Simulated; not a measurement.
# Simulated STM of Be(0001)-(√3×√3)R30°-As, fcc site, part 4 of 4

Aim: Tersoff-Hamann images and vacuum spectra of Be(0001)-(√3×√3)R30°-As, fcc site.

unnamed code; plane-wave DFT, r2SCAN, unnamed-code PAW (the session's first sound run).

So far, work function, upper face (eV): step 2 (relaxation, r2SCAN) 5.21; step 3 (band densities for the images, r2SCAN) 5.21; step 4 (another functional: hamiltonian.xc = "lda") 5.26; step 5 (another functional: hamiltonian.xc = "rpbe") 4.91.

### Step 6. A changed input

This step: plane-wave DFT, r2SCAN, unnamed-code PAW; Tersoff-Hamann images (unnamed code).

A run with a changed input: it repeats the earlier run that gave the images with kpoints.mp_grid.grid from [18, 18, 1] to [5, 5, 1]; its output block differs too.

input.yaml reads:

```yaml
crystal:
  lattice:
    - [3.9663963493, 0.0, 0.0]
    - [1.9831981747, 3.435, 0.0]
    - [0.0, 0.0, 24.1317495328]
  atoms:
    - { symbol: Be, position: [0.0, 0.3333333333, 0.3522330608] }
    - { symbol: Be, position: [0.3333333333, 0.6666666667, 0.3522330608] }
    - { symbol: Be, position: [0.6666666667, 0.0, 0.3522330608] }
    - { symbol: Be, position: [1.7e-09, 0.0, 0.4265838656] }
    - { symbol: Be, position: [0.3333333333, 0.3333333317, 0.4265838656] }
    - { symbol: Be, position: [0.666666665, 0.6666666683, 0.4265838656] }
    - { symbol: Be, position: [-0.0007611815, 0.3340945148, 0.5016920277] }
    - { symbol: Be, position: [0.3333333333, 0.6659054852, 0.5016920277] }
    - { symbol: Be, position: [0.6674278481, 0.0, 0.5016920277] }
    - { symbol: Be, position: [-0.0050254846, 0.0, 0.5773701995] }
    - { symbol: Be, position: [0.3333333333, 0.338358818, 0.5773701995] }
    - { symbol: Be, position: [0.6716921513, 0.661641182, 0.5773701995] }
    - { symbol: As, position: [0.3333333333, 1.0, 0.6505063731] }
kpoints:
  mp_grid: { grid: [5, 5, 1] }
hamiltonian:
  xc: r2scan
scf:
  occupations: { method: fermi_dirac, width: 0.05 }
  convergence: { dr2_threshold: 1.0e-09 }
  n_extra_bands: 26
efield:
  axis: 3
  dipole_correction: true
  ramp_position: 0.97
  ramp_width: 0.06
output:
  band_densities: [{ e_range: [-1.0, 0] }, { e_range: [0, 1.0] }]
  write_potential: true
  write_density: true
  volumetric_format: npy
```

On the command line:

```
> dft run input.yaml --threads 4 --pin off --max-ram 6144MiB --backend cpu --events-out ev --progress --plain --runs-dir out
```

Numbers of over 12 decimals in the logs are rounded to 6 here.

The log of the run:

```text
[...]
Crystal: 13 atoms, lattice volume = 328.785 Å³
Basis set: ecut = 500 eV, 8337 PW (Γ), exchange–correlation on 120×120×720 points (64 copies of the dense FFT grid, shifted against one another)
Bands: 46, of which v1, the nominal top of the filled ones, is band 20 counted from 1 (19 counted from 0)
Symmetry: 6 space group operations
[...]
k-points: 5 of 25 (time reversal used)
[...]
SCF iter   1: F=—  HF=-5981.563911 eV  |F-HF|=—  |Δ(HF+E_count)|=         —  Δρ=5.51e-3  dr2=1.22e0  dr2_τ=2.76e-1  ethr=1.77e-3  p=0.072 e·Å  D=3.98e-2 V/Å  ΔV_dip=-0.96 eV  dr2_dipole=4.40e-1  V_vac-E_F(+/−)=4.46/5.42 eV  ⟨swp⟩=10.0  Hψ=1688  notcnv=0  defer=54
[...]
SCF iter  13: F=-5981.554219 eV  HF=-5981.554219 eV  |F-HF|=1.78e-10  |Δ(HF+E_count)|=  4.32e-10  Δρ=5.38e-8  dr2=1.49e-10  dr2_τ=2.14e-13  ethr=1.00e-12  p=0.014 e·Å  D=7.95e-3 V/Å  ΔV_dip=-0.19 eV  dr2_dipole=1.74e-11  V_vac-E_F(+/−)=5.17/5.36 eV  ⟨swp⟩=3.6  Hψ=656  notcnv=0
SCF 1 converged in 13 iterations: F = -5981.554219 eV  dr2 = 1.49e-10
[...]
SCF converged after 13 iterations
[...]
Free energy (F): -5981.554219 eV
[...]
Internal energy: -5981.524637 eV  (E = F + TS)
E sigma→0 (E₀):  -5981.539428 eV
Entropy (-TS):   -0.029582 eV (-2.276 meV/atom)
Fermi energy:    -0.461858 eV
Dipole field:    D = 0.007950 V/Å  (p = 0.014445 e·Å, saw-weighted, corrected)
Work function:   Φ+ = 5.1701 eV   Φ− = 5.3619 eV
[...]
--- Band table (eV; the first three rows and the last of 5) ---
  k-point 0: bands = [... 16 lower, -1.2335, -1.0082, -1.0082, -0.8235, -0.4345, 0.2757, 0.2757, 1.1367, ... 22 higher]
  k-point 1: bands = [... 16 lower, -2.2778, -1.5428, -0.6818, -0.3361, 0.7461, 1.2806, 1.7566, 2.2856, ... 22 higher]
  k-point 2: bands = [... 16 lower, -2.4223, -2.2558, -1.3132, -0.8778, 0.2417, 1.8151, 2.3297, 2.4863, ... 22 higher]
  k-point 4: bands = [... 16 lower, -2.4203, -1.9084, -0.6263, -0.5313, 0.0376, 2.0355, 2.2720, 3.0813, ... 22 higher]
--- Band densities, each state counted as filled ---
  window                                       electrons  max residual (eV)  cut levels
  e_range: [-1, 0]                              2.800000             6.5e-7           0
  e_range: [0, 1]                               2.640000             1.7e-4           0
```

Run time: 11 s. Hardware: 4 threads of Arm Neoverse V1, shared host; peak memory 1.2 GiB; 41 s of CPU time.

```csv
quantity,this run,earlier run,difference
"work function, upper face (eV)",5.170,5.214,-0.044
"work function, lower face (eV)",5.362,5.357,0.0045
dipole along the normal (e·Å),0.01444,0.01081,0.0036
decay constant at -1 V (Å⁻¹),1.376,1.400,-0.024
"corrugation at -1 V, setpoint from 3.5 Å (Å)",0.1787,0.2459,-0.067
decay constant at +1 V (Å⁻¹),1.308,1.282,0.026
"corrugation at +1 V, setpoint from 3.5 Å (Å)",0.1781,0.1381,0.040
```

What moves beyond 0.01 in its unit (for the dipole 0.5 % and 5e-5 e·Å, for corrugations under 0.1 Å a tenth of their size): dipole along the normal (+0.00363 e·Å), corrugation at -1 V, setpoint from 3.5 Å (-0.0672 Å), work function, upper face (-0.0437 eV), corrugation at +1 V, setpoint from 3.5 Å (+0.0401 Å) and decay constant at +1 V (+0.0262 Å⁻¹), among others.

The change shows in the results, which are not taken further.

### Step 7. The same run with other settings

This step: plane-wave DFT, r2SCAN, unnamed-code PAW; Tersoff-Hamann images, but for the change named below (unnamed code).

Another changed input: it repeats the earlier run that gave the images with hamiltonian.pseudopotentials to kind: paw, source: jth, scf.occupations.method from fermi_dirac to cold and scf.occupations.width from 0.05 to 0.005; its output block differs too.

input.yaml: that of step 6 with these lines changed.

```diff
@@ -20,7 +20,8 @@
 kpoints:
-  mp_grid: { grid: [5, 5, 1] }
+  mp_grid: { grid: [18, 18, 1] }
 hamiltonian:
   xc: r2scan
+  pseudopotentials: { kind: paw, source: jth }
 scf:
-  occupations: { method: fermi_dirac, width: 0.05 }
+  occupations: { method: cold, width: 0.005 }
   convergence: { dr2_threshold: 1.0e-09 }
```

The log of the run:

```text
Warning: <dir> the checks of this Be dataset prove no rule for summing its radial tables, as where they were carried onto another mesh than they were made on, and Gregory's rule is taken, under which a leading mesh point left out moves its sums only by what lay on the interval it spanned. That does not make them correct, and they differ from Quantum ESPRESSO's on this file; a re-export a fraction of a mesh step off can move them. hamiltonian.pseudopotentials.radial_quadrature: simpson_from_first_knot sums it by `pw.x`'s rule; on a PAW file no value gives `pw.x`'s numbers. What more to know: hamiltonian.pseudopotentials.radial_quadrature, in the input reference
Warning: <dir> the checks of this As dataset prove no rule for summing its radial tables, as where they were carried onto another mesh than they were made on, and Gregory's rule is taken, under which a leading mesh point left out moves its sums only by what lay on the interval it spanned. That does not make them correct, and they differ from Quantum ESPRESSO's on this file; a re-export a fraction of a mesh step off can move them. hamiltonian.pseudopotentials.radial_quadrature: simpson_from_first_knot sums it by `pw.x`'s rule; on a PAW file no value gives `pw.x`'s numbers. What more to know: hamiltonian.pseudopotentials.radial_quadrature, in the input reference
[...]
Crystal: 13 atoms, lattice volume = 328.785 Å³
Basis set: ecut = 1350 eV, 37015 PW (Γ), exchange–correlation on 240×240×1440 points (64 copies of the dense FFT grid, shifted against one another)
Bands: 58, of which v1, the nominal top of the filled ones, is band 32 counted from 1 (31 counted from 0)
Symmetry: 6 space group operations
[...]
k-points: 37 of 324 (time reversal used)
[...]
SCF iter   1: F=—  HF=-9691.530065 eV  |F-HF|=—  |Δ(HF+E_count)|=         —  Δρ=2.23e-2  dr2=3.44e1  dr2_τ=3.39e-1  ethr=3.10e-3  p=-0.000 e·Å  D=-4.97e-8 V/Å  ΔV_dip=0.00 eV  dr2_dipole=8.71e0  V_vac-E_F(+/−)=7.96/7.96 eV  ⟨swp⟩=7.9  Hψ=12551  notcnv=0  defer=492
[...]
SCF iter  22: F=-9689.401595 eV  HF=-9689.401595 eV  |F-HF|=3.09e-11  |Δ(HF+E_count)|=  9.46e-10  S|Δr|=    0.00e0  Δρ=3.34e-8  dr2=4.03e-11  dr2_τ=7.86e-14  ethr=1.00e-12  p=0.011 e·Å  D=5.89e-3 V/Å  ΔV_dip=-0.14 eV  dr2_dipole=1.68e-11  V_vac-E_F(+/−)=5.23/5.37 eV  ⟨swp⟩=4.7  Hψ=6367  notcnv=0
SCF 1 converged in 22 iterations: F = -9689.401595 eV  dr2 = 4.03e-11
[...]
WARN: The input density's exchange-correlation potential varies sharply where the density is thin. Do not read a vacuum level from v_tot or v_xc, or from such a field of the output density. On a cell that repeats whose density bears no net charge and no dipole along the vacuum's axis use v_es (v_loc + v_h of the components); under efield.dipole_correction with no amplitude use v_es + v_field, which holds any external [...]
SCF converged after 22 iterations
Stability not checked: this state was not tested for a lower state beside it, because cold or Methfessel-Paxton smearing, or corrected tetrahedra, fill the levels in a way that the test cannot read (fill_not_monotonic; see scf.lower_state_search)
[...]
Free energy (F): -9689.401595 eV
[...]
Internal energy: -9689.401474 eV  (E = F + TS)
E sigma→0 (E₀):  -9689.401555 eV
Entropy (-TS):   -0.000122 eV (-0.009 meV/atom)
Fermi energy:    -0.157725 eV
Dipole field:    D = 0.005890 V/Å  (p = 0.010702 e·Å, saw-weighted, corrected)
Work function:   Φ+ = 5.2304 eV   Φ− = 5.3725 eV
[...]
--- Band table (eV; the first three rows and the last of 37) ---
  k-point 0: bands = [... 28 lower, -0.9232, -0.7159, -0.7159, -0.5038, -0.1221, 0.6072, 0.6072, 1.4767, ... 22 higher]
  k-point 1: bands = [... 28 lower, -0.8416, -0.5863, -0.3569, -0.2313, 0.0176, 0.6600, 0.8540, 1.3586, ... 22 higher]
  k-point 2: bands = [... 28 lower, -1.1348, -0.6237, -0.0371, 0.1547, 0.3125, 1.0155, 1.1769, 1.6321, ... 22 higher]
  k-point 36: bands = [... 28 lower, -2.5377, -1.7474, 0.0073, 0.0073, 0.6773, 2.4993, 2.4993, 3.3426, ... 22 higher]
--- Band densities, each state counted as filled ---
  window                                       electrons  max residual (eV)  cut levels
  e_range: [-1, 0]                              3.364198             2.2e-6           0
  e_range: [0, 1]                               2.666667             5.3e-5           0
```

The job ended after 6.6 min (4 threads; peak memory 5.2 GiB).

Numbers from this step:

| Item | Value |
| --- | --- |
| work function, upper face | 5.230 eV |
| work function, lower face | 5.373 eV |
| dipole along the normal | 0.01070 e·Å |
| decay constant at -1 V | 1.401 Å⁻¹ |
| decay constant at +1 V | 1.283 Å⁻¹ |
| step between the vacuum levels | -0.1421 eV |

Tip height over the top atom over a1 and a2. Constant current at the density 9.524e-06 e/Å^3, sample bias -1 V.

Ten even steps from '0' (3.38 Å) to '9' (3.63 Å), each cell a mean:
```
456678899999999887665432222223
345667889999999887765433211122
234566788899999887765543211112
123445677888888887765543211111
112334566777888877765543211000
001123445666777776665543211000
000112234455666666555443221000
000011223344455555544433221000
000001112233334444443332221100
100111111222222333333222221111
111111112222222222222222222111
222222222222111111111111122222
333333333332211100000001112223
444455544443322100000000112233
455566665554432210000000112334
556667776665543321100000112344
566777777776655432110000112345
567788888887766543221101122345
567788999988877654332111122345
567788999999988765443221122344
567788999999998876544322122334
556788999999999877654332222234
```
Columns: a1 from 0 to 0.967; rows upwards: a2 from 0 to 0.967.

Tip height over the top atom over a1 and a2. Constant current at the density 2.283e-05 e/Å^3, sample bias +1 V.

Values in Å, 12 rows by 16 columns, each cell a mean:
```
3.49 3.52 3.54 3.56 3.57 3.58 3.58 3.57 3.56 3.54 3.52 3.50 3.48 3.47 3.46 3.47
3.47 3.49 3.52 3.54 3.55 3.56 3.57 3.57 3.56 3.54 3.52 3.50 3.48 3.47 3.46 3.46
3.46 3.47 3.49 3.51 3.52 3.54 3.55 3.55 3.55 3.54 3.52 3.50 3.48 3.47 3.45 3.45
3.45 3.45 3.46 3.48 3.49 3.51 3.52 3.52 3.52 3.52 3.51 3.50 3.48 3.47 3.45 3.45
3.45 3.45 3.45 3.46 3.47 3.48 3.49 3.49 3.50 3.49 3.49 3.48 3.47 3.47 3.46 3.45
3.46 3.46 3.46 3.46 3.46 3.47 3.47 3.47 3.47 3.47 3.47 3.47 3.47 3.46 3.46 3.46
3.48 3.48 3.48 3.48 3.48 3.47 3.47 3.46 3.46 3.45 3.45 3.46 3.46 3.46 3.47 3.47
3.50 3.50 3.51 3.51 3.50 3.49 3.48 3.47 3.46 3.45 3.45 3.45 3.45 3.46 3.47 3.49
3.51 3.52 3.53 3.54 3.53 3.52 3.51 3.49 3.48 3.46 3.45 3.45 3.45 3.46 3.48 3.50
3.52 3.54 3.55 3.56 3.56 3.55 3.54 3.52 3.50 3.48 3.46 3.46 3.45 3.46 3.48 3.50
3.52 3.54 3.56 3.57 3.57 3.57 3.56 3.55 3.53 3.51 3.49 3.47 3.46 3.46 3.48 3.50
3.51 3.53 3.55 3.57 3.58 3.58 3.58 3.57 3.55 3.53 3.50 3.48 3.47 3.46 3.47 3.49
```
Columns: a1 from 0 to 0.967; rows upwards: a2 from 0 to 0.967.

| quantity | this run | earlier run | difference |
| --- | --- | --- | --- |
| work function, upper face (eV) | 5.230 | 5.214 | 0.017 |
| work function, lower face (eV) | 5.373 | 5.357 | 0.015 |
| dipole along the normal (e·Å) | 0.01070 | 0.01081 | -1.1e-4 |
| decay constant at -1 V (Å⁻¹) | 1.401 | 1.400 | 7.9e-4 |
| corrugation at -1 V, setpoint from 3.5 Å (Å) | 0.2458 | 0.2459 | -1.1e-4 |
| decay constant at +1 V (Å⁻¹) | 1.283 | 1.282 | 0.0012 |
| corrugation at +1 V, setpoint from 3.5 Å (Å) | 0.1387 | 0.1381 | 6.1e-4 |

What moves beyond 0.01 in its unit (for the dipole 0.5 % and 5e-5 e·Å, for corrugations under 0.1 Å a tenth of their size): dipole along the normal (-0.000111 e·Å), work function, upper face (+0.0166 eV) and work function, lower face (+0.0151 eV).

### Step 8. Summary of results

```
work function                                                         : 5.21 eV
filled states, sample bias -0.3 V, setpoint the mean density at 3.5 Å : corrugation 0.15 Å, highest over As
filled states, sample bias -1 V, setpoint the mean density at 3.5 Å   : corrugation 0.25 Å, highest over As
filled states, sample bias -2 V, setpoint the mean density at 3.5 Å   : corrugation 0.38 Å, highest over As
empty states, sample bias +0.3 V, setpoint the mean density at 3.5 Å  : corrugation 0.056 Å, highest over Be
empty states, sample bias +1 V, setpoint the mean density at 3.5 Å    : corrugation 0.14 Å, highest over As
empty states, sample bias +2 V, setpoint the mean density at 3.5 Å    : corrugation 0.087 Å, highest over As
```

In words: The bright spots lie over As in the filled states and over Be or, by bias and height, over As in the empty states, with corrugations from 0.056 to 0.38 Å. Between 3 and 5 Å the density falls as exp(−2κz) with κ from 1.15 to 1.46 Å⁻¹, so the current drops by a factor of 10 to 19 per ångström. The Tersoff-Hamann model takes an s-wave tip and leaves out forces between tip and sample. The in-plane cell was held at the value typed in, not relaxed. Spin-orbit coupling is left out.

[Logs are printed without paths, hosts, clocks, repeated set-up lines and the standing remarks that a program may print on its own settings, such as how far it seeks lower states.]

[Hosts, paths, dates, database ids (printed as entryN), source tags and the programs' standing remarks are cut or masked in the printed files.]
